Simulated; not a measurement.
# SiC/Be2C/HfN: a contact from a semiconductor to a metal, part 4 of 5

Is SiC/Be2C/HfN a contact for electrons or for holes? The semiconductor is SiC zinc blende(111), undoped, with its far face capped by hydrogen, and the metal is HfN rock salt(111), with Be2C fluorite(111) between them (whole trilayers). After relaxation the nearest pair at the metal is N–Be at 1.65 Å, along the normal. The common net has a side of 3.097 Å, which strains the semiconductor by +0.0 %, the layer between by +1.1 % and the metal by -3.3 %, against typed lattice constants near PBE's. The first steps treat the bulk crystals alone.

PBE DFT, plane waves, PAW files (the session's first sound run).

So far. Step 4 (Relaxing the interfaces): The largest force component on a free atom ends at 0.029 eV/Å. The work functions of the outer faces are 3.10 and 7.93 eV. Step 5 (The contact's transmission, atomic planes in the …): The semiconductor's channels close between -0.90 and +0.55 eV. In the worse lead the potential repeats within 83 meV, which the program flags as too much for a lead, so the metal lead, which has this step, is on the short side.

## Step 6: The contact's transmission, atomic planes in the barrier 9, gap between the electrodes 10.47 Å

Level of this step: PBE DFT, plane waves, PAW files; ballistic transmission by layer matching between semi-infinite leads.

System of this step: SiC/Be2C/HfN. The cell holds 37 atoms: 10 C, 7 Si, 6 Be, 7 N, 6 Hf and 1 H. Cell: a = 3.097 Å, b = 3.097 Å, c = 57.390 Å, α = 90.0°, β = 90.0°, γ = 120.0°. Regions: left electrode, 14 atoms (7 C and 7 Si); barrier, 9 atoms (6 Be and 3 C); right electrode, 13 atoms (7 N and 6 Hf). Vacuum lies along c.

A thicker layer between them.

input.yaml

```yaml
crystal:
  lattice:
    - [3.097, 0.0, 0.0]
    - [-1.5485, 2.6820806755, 0.0]
    - [0.0, 0.0, 57.3903557334]
  atoms:
    - { symbol: C, position: [0.66666667, 0.33333333, 0.1411386965] }
    - { symbol: Si, position: [0.0, 0.0, 0.1521529048] }
    - { symbol: C, position: [0.0, 0.0, 0.1851996262] }
    - { symbol: Si, position: [0.33333333, 0.66666667, 0.1962138346] }
    - { symbol: C, position: [0.33333333, 0.66666667, 0.229260556] }
    - { symbol: Si, position: [0.66666667, 0.33333333, 0.2402747643] }
    - { symbol: C, position: [0.66666667, 0.33333333, 0.2733214857] }
    - { symbol: Si, position: [0.0, 0.0, 0.284335694] }
    - { symbol: C, position: [0.0, 0.0, 0.3173824154] }
    - { symbol: Si, position: [0.33333333, 0.66666667, 0.3283966237] }
    - { symbol: C, position: [0.33333333, 0.66666667, 0.3614433451] }
    - { symbol: Si, position: [0.66666667, 0.33333333, 0.3724575535] }
    - { symbol: C, position: [0.66666667, 0.33333333, 0.4056501706] }
    - { symbol: Si, position: [0.0, 0.0, 0.4164994377] }
    - { symbol: Be, position: [0.33333333, 0.66666667, 0.4579184813] }
    - { symbol: C, position: [0.66666667, 0.33333333, 0.4674540134] }
    - { symbol: Be, position: [0.0, 0.0, 0.4781089997] }
    - { symbol: Be, position: [0.66666667, 0.33333333, 0.5014991373] }
    - { symbol: C, position: [0.0, 0.0, 0.510973758] }
    - { symbol: Be, position: [0.33333333, 0.66666667, 0.523252544] }
    - { symbol: Be, position: [0.0, 0.0, 0.5466083345] }
    - { symbol: C, position: [0.33333333, 0.66666667, 0.5546101039] }
    - { symbol: Be, position: [0.66666667, 0.33333333, 0.5701314907] }
    - { symbol: "N", position: [0.66666667, 0.33333333, 0.5988991349] }
    - { symbol: Hf, position: [0.0, 0.0, 0.6177937258] }
    - { symbol: "N", position: [0.33333333, 0.66666667, 0.6414766483] }
    - { symbol: Hf, position: [0.66666667, 0.33333333, 0.6651318121] }
    - { symbol: "N", position: [0.0, 0.0, 0.688786976] }
    - { symbol: Hf, position: [0.33333333, 0.66666667, 0.7124421399] }
    - { symbol: "N", position: [0.66666667, 0.33333333, 0.7360973038] }
    - { symbol: Hf, position: [0.0, 0.0, 0.7597524676] }
    - { symbol: "N", position: [0.33333333, 0.66666667, 0.7834076315] }
    - { symbol: Hf, position: [0.66666667, 0.33333333, 0.8070627954] }
    - { symbol: "N", position: [0.0, 0.0, 0.8307179592] }
    - { symbol: Hf, position: [0.33333333, 0.66666667, 0.8543731231] }
    - { symbol: "N", position: [0.66666667, 0.33333333, 0.878028287] }
    - { symbol: H, position: [0.66666667, 0.33333333, 0.121971713] }
kpoints:
  mp_grid: { grid: [12, 12, 1] }
scf:
  occupations: { method: fermi_dirac, width: 0.1 }
  max_iter: 150
hamiltonian:
  xc: pbe
efield:
  axis: 3
  dipole_correction: true
output:
  transmission:
    kmesh: [18, 18]
    e_range: [-2.5, 2.5]
    de: 0.05
    leads: [[5, 7], [29, 31]]
  dos: { projected: true, e_range: [-6, 5], de: 0.05 }
  write_potential: true
  write_density: true
  volumetric_format: npy
```

Run with:

```sh
> dft run input.yaml --threads 4 --pin off --max-ram 10240MiB --backend cpu --events-out ev --progress --plain --runs-dir out
```

Numbers of over 12 decimals in the logs are rounded to 6 here.

Output:

```text
[...]
Crystal: 37 atoms, lattice volume = 476.707 Å³
Basis set: ecut = 420 eV, 9263 PW (Γ)
Bands: 173, of which v1, the nominal top of the filled ones, is band 136 counted from 1 (135 counted from 0)
Symmetry: 6 space group operations
[...]
k-points: 19 of 144 (time reversal used)
[...]
SCF iter   1: F=—  HF=-104569.621847 eV  |F-HF|=—  |Δ(HF+E_count)|=         —  Δρ=1.61e-2  dr2=1.27e2  ethr=1.77e-3  p=-0.223 e·Å  D=-8.47e-2 V/Å  ΔV_dip=4.86 eV  dr2_dipole=7.98e1  V_vac-E_F(+/−)=7.52/2.68 eV  ⟨swp⟩=7.3  Hψ=15395  notcnv=0  defer=207
[...]
SCF iter  21: F=-104568.940772 eV  HF=-104568.940772 eV  |F-HF|=4.57e-8  |Δ(HF+E_count)|=  9.46e-10  Δρ=1.43e-6  dr2=5.11e-8  ethr=3.68e-11  p=-0.223 e·Å  D=-8.47e-2 V/Å  ΔV_dip=4.86 eV  dr2_dipole=3.82e-9  V_vac-E_F(+/−)=8.18/3.32 eV  ⟨swp⟩=20.4  Hψ=16849  notcnv=0
[...]
SCF 1 converged in 21 iterations: F = -104568.940772 eV  dr2 = 5.11e-8
[...]
transmission: 174 of 1702 steps passed
transmission: 342 of 1702 steps passed
[...]
transmission: 1702 of 1702 steps passed
[...]
SCF converged after 21 iterations
Free energy (F): -104568.940772 eV
[...]
Internal energy: -104568.694748 eV  (E = F + TS)
E sigma→0 (E₀):  -104568.817760 eV
Entropy (-TS):   -0.246024 eV (-6.649 meV/atom)
Fermi energy:    9.733539 eV
Dipole field:    D = -0.084641 V/Å  (p = -0.222982 e·Å, saw-weighted, corrected)
Work function:   Φ+ = 8.1817 eV   Φ− = 3.3243 eV
[...]
--- Band table (eV; the first three rows and the last of 19) ---
  k-point 0: bands = [... 132 lower, 9.6730, 10.0692, 10.1098, 10.1098, 10.4516, 10.4516, 10.7381, 10.7381, ... 33 higher]
  k-point 1: bands = [... 132 lower, 9.5809, 9.8533, 9.9850, 10.2510, 10.2535, 10.3016, 10.5332, 10.9435, ... 33 higher]
  k-point 2: bands = [... 132 lower, 9.3725, 9.5590, 9.6990, 9.8595, 10.1555, 10.6152, 10.7783, 10.9858, ... 33 higher]
  k-point 18: bands = [... 132 lower, 8.8676, 8.8724, 9.7148, 10.8346, 10.8663, 10.8848, 11.1828, 11.3778, ... 33 higher]
--- Transmission ---
  basis      : 73 plane waves across, 46 finite elements along
  points     : 37, standing for a mesh of 18 x 18
[...]
channels       : 0.000000e0 a spin
[...]
slowest decay  : 0.1768 /Å at (0.5000, 0.0000)
[...]
channels       : 1.185185e0 a spin
[...]
slowest decay  : 0.4006 /Å at (0.3333, 0.3333)
  junction   : crystal 0 to crystal 1, 16.95 to 41.05 Å
    transmission   : 0.000000e0 a spin
[...]
```

The job ended after 4.1 min (4 threads of Arm Neoverse V1, shared host; peak memory 3 GiB).

Numbers from this step:

* free energy: -104568.9408 eV
* Fermi energy: 9.734 eV
* potential step in the lower lead: 14 meV
* potential step in the upper lead: 82.8 meV

One spin. Transmission, zone mean against energy, zero at the Fermi level:

```csv
energy (eV),"transmission, zone mean"
-2.400,0.0498
-2.200,0.154
-2.000,0.126
-1.950,0.150
-1.800,0.0331
-1.600,0.0136
-1.550,0.0304
-1.400,0.0342
-1.200,9.5e-4
-1.000,7.4e-4
-0.800,0
-0.600,0
-0.400,0
-0.200,0
0.000,0
0.200,0
0.400,0
0.600,4.4e-6
0.800,5.6e-5
1.000,1.3e-4
1.200,2.4e-4
1.400,3.9e-4
1.600,6.2e-4
1.800,9.8e-4
2.000,0.00152
2.200,0.00268
2.400,0.00380
```

One spin. Open channels, zone mean against energy, zero at the Fermi level:

```csv
energy (eV),lower lead,upper lead
-2.400,1.52,0.324
-2.200,1.35,0.398
-2.000,1.17,0.417
-1.800,0.898,0.528
-1.600,0.620,0.620
-1.400,0.435,0.657
-1.200,0.324,0.694
-1.000,0.139,0.864
-0.800,0,0.957
-0.600,0,1.07
-0.400,0,1.07
-0.200,0,1.09
0.000,0,1.19
0.200,0,1.30
0.400,0,1.5
0.600,0.00926,1.5
0.800,0.0648,1.56
1.000,0.120,1.59
1.200,0.139,1.65
1.400,0.176,1.57
1.600,0.306,1.70
1.800,0.306,1.69
2.000,0.361,1.65
2.200,0.472,1.75
2.400,0.528,1.97
```

Projected DOS an atom over height of the atomic layer and energy from the Fermi level. Layers: H C Si C Si C Si C Si C Si C Si C Si Be C Be Be C Be Be C Be N Hf N Hf N Hf N Hf N Hf N Hf N; projections on atoms miss part of the total, and the computed bands can run out at the top of the range; a column is the mean of 3 neighbouring layers, the last of those left over.

Ten even steps from '_' (0.00 states/eV) to '@' (2.69 states/eV), each cell a mean:
```
..........______..--::--__
......__________..==::--__
____..__________..::..::__
________________..--::::__
________________..::....__
________________........__
__________________......__
__________________......__
__________________..______
__________________..____..
________..________..__..@@
______________..________++
______________..______..==
__......__..__..________::
..::..::....__..--____..==
..::..::....____..________
..::..::........::________
..::..::......__..__..____
..::..::..__..__::......__
..........______--::::--__
..........__..__====++--__
..............__::--++--__
```
Columns: height of the atomic layer (Å) from 7.94 to 50.4 (not evenly spaced); rows upwards: energy from the Fermi level (eV) from -6 to 5.

The semiconductor's channels close between -0.90 and +0.50 eV. In the worse lead the potential repeats within 83 meV, which the program flags as too much for a lead, so the metal lead, which has this step, is on the short side. At one or more of this run's solves the program warned of density in the dipole ramp over its bound, where dipole, forces and levels can be off.

## Step 7: T(E) from the semiconductor into the metal, atomic planes in the barrier 12, gap between the electrodes 13.06 Å

System of this step: SiC/Be2C/HfN. The cell holds 40 atoms: 11 C, 7 Si, 8 Be, 7 N, 6 Hf and 1 H. Its edges and angles: a = 3.097 Å, b = 3.097 Å, c = 59.979 Å, α = 90.0°, β = 90.0°, γ = 120.0°. Regions: left electrode, 14 atoms (7 C and 7 Si); barrier, 12 atoms (8 Be and 4 C); right electrode, 13 atoms (7 N and 6 Hf). Vacuum lies along c.

A thicker layer between them.

input.yaml

```yaml
crystal:
  lattice:
    - [3.097, 0.0, 0.0]
    - [-1.5485, 2.6820806755, 0.0]
    - [0.0, 0.0, 59.9791886049]
  atoms:
    - { symbol: C, position: [0.66666667, 0.33333333, 0.1350468419] }
    - { symbol: Si, position: [0.0, 0.0, 0.1455856529] }
    - { symbol: C, position: [0.0, 0.0, 0.1772060056] }
    - { symbol: Si, position: [0.33333333, 0.66666667, 0.1877448166] }
    - { symbol: C, position: [0.33333333, 0.66666667, 0.2193651693] }
    - { symbol: Si, position: [0.66666667, 0.33333333, 0.2299039803] }
    - { symbol: C, position: [0.66666667, 0.33333333, 0.261524333] }
    - { symbol: Si, position: [0.0, 0.0, 0.272063144] }
    - { symbol: C, position: [0.0, 0.0, 0.3036834967] }
    - { symbol: Si, position: [0.33333333, 0.66666667, 0.3142223077] }
    - { symbol: C, position: [0.33333333, 0.66666667, 0.3458426604] }
    - { symbol: Si, position: [0.66666667, 0.33333333, 0.3563814714] }
    - { symbol: C, position: [0.66666667, 0.33333333, 0.3881414226] }
    - { symbol: Si, position: [0.0, 0.0, 0.3985224116] }
    - { symbol: Be, position: [0.33333333, 0.66666667, 0.4381537189] }
    - { symbol: C, position: [0.66666667, 0.33333333, 0.4472776765] }
    - { symbol: Be, position: [0.0, 0.0, 0.4574727703] }
    - { symbol: Be, position: [0.66666667, 0.33333333, 0.4798533385] }
    - { symbol: C, position: [0.0, 0.0, 0.4889190138] }
    - { symbol: Be, position: [0.33333333, 0.66666667, 0.5006678206] }
    - { symbol: Be, position: [0.0, 0.0, 0.5230155241] }
    - { symbol: C, position: [0.33333333, 0.66666667, 0.5320811994] }
    - { symbol: Be, position: [0.66666667, 0.33333333, 0.5438300062] }
    - { symbol: Be, position: [0.33333333, 0.66666667, 0.5661777097] }
    - { symbol: C, position: [0.66666667, 0.33333333, 0.5738341053] }
    - { symbol: Be, position: [0.0, 0.0, 0.5886855551] }
    - { symbol: "N", position: [0.0, 0.0, 0.6162115249] }
    - { symbol: Hf, position: [0.33333333, 0.66666667, 0.634290584] }
    - { symbol: "N", position: [0.66666667, 0.33333333, 0.6569512997] }
    - { symbol: Hf, position: [0.0, 0.0, 0.679585455] }
    - { symbol: "N", position: [0.33333333, 0.66666667, 0.7022196103] }
    - { symbol: Hf, position: [0.66666667, 0.33333333, 0.7248537656] }
    - { symbol: "N", position: [0.0, 0.0, 0.7474879209] }
    - { symbol: Hf, position: [0.33333333, 0.66666667, 0.7701220762] }
    - { symbol: "N", position: [0.66666667, 0.33333333, 0.7927562315] }
    - { symbol: Hf, position: [0.0, 0.0, 0.8153903868] }
    - { symbol: "N", position: [0.33333333, 0.66666667, 0.8380245421] }
    - { symbol: Hf, position: [0.66666667, 0.33333333, 0.8606586974] }
    - { symbol: "N", position: [0.0, 0.0, 0.8832928527] }
    - { symbol: H, position: [0.66666667, 0.33333333, 0.1167071473] }
kpoints:
  mp_grid: { grid: [12, 12, 1] }
scf:
  occupations: { method: fermi_dirac, width: 0.1 }
  max_iter: 150
hamiltonian:
  xc: pbe
efield:
  axis: 3
  dipole_correction: true
output:
  transmission:
    kmesh: [18, 18]
    e_range: [-2.5, 2.5]
    de: 0.05
    leads: [[5, 7], [32, 34]]
  dos: { projected: true, e_range: [-6, 5], de: 0.05 }
  write_potential: true
  write_density: true
  volumetric_format: npy
```

Output:

```text
[...]
Crystal: 40 atoms, lattice volume = 498.211 Å³
Basis set: ecut = 420 eV, 9681 PW (Γ)
Bands: 180, of which v1, the nominal top of the filled ones, is band 140 counted from 1 (139 counted from 0)
Symmetry: 6 space group operations
[...]
k-points: 19 of 144 (time reversal used)
[...]
points     : 37, standing for a mesh of 18 x 18
[...]
channels       : 0.000000e0 a spin
[...]
slowest decay  : 0.1723 /Å at (0.5000, 0.0000)
[...]
channels       : 1.185185e0 a spin
[...]
slowest decay  : 0.4006 /Å at (0.3333, 0.3333)
  junction   : crystal 0 to crystal 1, 16.95 to 43.64 Å
    transmission   : 0.000000e0 a spin
[...]
[key lines of the parts left out:]
SCF converged after 21 iterations
Free energy (F): -105006.036913 eV
Fermi energy:    9.697820 eV
Dipole field:    D = -0.081524 V/Å  (p = -0.224459 e·Å, saw-weighted, corrected)
Work function:   Φ+ = 8.1844 eV   Φ− = 3.2947 eV
```

It took 4.9 min on 4 threads; peak memory 3.2 GiB; 19 min of CPU time.

The semiconductor's channels close between -0.95 and +0.50 eV. In the worse lead the potential repeats within 82 meV, which the program flags as too much for a lead, so the metal lead, which has this step, is on the short side. At one or more of this run's solves the program warned of density in the dipole ramp over its bound, where dipole, forces and levels can be off.

## Step 8: Side by side

Times are for 4 threads of Arm Neoverse V1, shared host. The runs compared:

```csv
no.,gap between the electrodes (Å),potential step in the lower lead (meV),time,memory (GiB)
1,7.88,14.2,4.1 min,2.8
2,10.47,14,4.1 min,3.0
3,13.06,14.8,4.9 min,3.2
```

The runs together. The transmission, zone mean by energy, zero at the Fermi level:

```csv
energy (eV),7.88,10.47,13.06
-2.50,0.0671,0.0172,0.00655
-2.40,0.0887,0.0498,0.0102
-2.35,0.0557,0.0683,0.0352
-2.30,0.0650,0.0600,0.0723
-2.15,0.0202,0.106,0.0182
-2.05,0.0391,0.109,0.0478
-2.00,0.0118,0.126,0.0162
-1.80,0.00576,0.0331,0.0350
-1.65,0.00487,0.0104,0.0813
-1.45,0.00458,0.00365,0.0158
-1.30,0.00647,0.00168,0.0247
-1.10,0.00323,0.00154,3.7e-4
-0.95,0.00390,5.3e-4,1.0e-4
-0.80,0,0,0
-0.60,0,0,0
-0.45,0,0,0
-0.25,0,0,0
-0.10,0,0,0
0.00,0,0,0
0.10,0,0,0
0.25,0,0,0
0.45,0,0,0
0.60,3.2e-5,4.4e-6,2.7e-6
0.80,1.6e-4,5.6e-5,1.2e-5
0.95,2.3e-4,9.6e-5,2.2e-5
1.10,3.2e-4,1.9e-4,4.1e-5
1.30,5.2e-4,3.1e-4,8.2e-5
1.45,7.2e-4,4.4e-4,1.4e-4
1.65,0.00118,7.0e-4,2.9e-4
1.80,0.00162,9.8e-4,4.8e-4
2.00,0.00248,0.00152,9.7e-4
2.15,0.00443,0.00219,0.00176
2.35,0.00867,0.00365,0.00394
2.50,0.0108,0.00445,0.00629
```

(Continued in part 5 of 5.)

[Logs are printed without paths, hosts, clocks, repeated set-up lines and the standing remarks that a program may print on its own settings, such as how far it seeks lower states.]

[Hosts, paths, dates, database ids (printed as entryN), source tags and the programs' standing remarks are cut or masked in the printed files.]
